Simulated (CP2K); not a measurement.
Two runs for the C K edge of sulfolane. Run A: CP2K XAS_TDP, all-electron GAPW, PBEh(45%), aug-cc-pVDZ, TDA, no relativity. Run B differs in one setting.

First lines with a strength over 0.0015. A:

```
                                atom  energy (eV)  states  strength, one atom
C4 (bonded to C, S and 2 H), 2 alike       284.34       1              0.0520
                                           284.81       1              0.0074
                                           285.12       1              0.0175
                                           286.35       1              0.0015
                                           286.50       1              0.0037
 C5 (bonded to 2 C and 2 H), 2 alike       284.34       1              0.0096
                                           284.80       1              0.0194
                                           285.42       1              0.0101
                                           285.69       1              0.0022
                                           285.97       1              0.0174
```

B:

```
                                atom  energy (eV)  states  strength, one atom
C4 (bonded to C, S and 2 H), 2 alike       284.63       1              0.0521
                                           285.11       1              0.0073
                                           285.41       1              0.0176
                                           286.64       1              0.0015
                                           286.79       1              0.0038
 C5 (bonded to 2 C and 2 H), 2 alike       284.64       1              0.0096
                                           285.09       1              0.0194
                                           285.71       1              0.0098
                                           285.99       1              0.0021
                                           286.26       1              0.0175
```

Question: Which was it: the functional, GW2X switched on, the basis, scalar relativity switched on?

Scalar relativity switched on. Relativity shifts all lines of an element by nearly the same amount and keeps their strengths. Against PBEh(45%) in aug-cc-pVDZ, the leading lines move by +0.29 eV (C4, to 284.63) and +0.30 eV (C5, to 284.64).

Run times and hardware (CP2K, core-level spectrum, PBEh(45%), all-electron, C4H8O2S, 15 atoms, basis aug-cc-pVDZ): 2 runs, 74 to 75 s each, on 4 threads of Arm Neoverse V1, shared host.

[Banner, clock and machine lines of the logs are left out without a mark of their own.]

[Logs are printed without paths, hosts, clocks, repeated set-up lines and the standing remarks that a program may print on its own settings, such as how far it seeks lower states.]

[Hosts, paths, dates, database ids (printed as entryN), source tags and the programs' standing remarks are cut or masked in the printed files.]
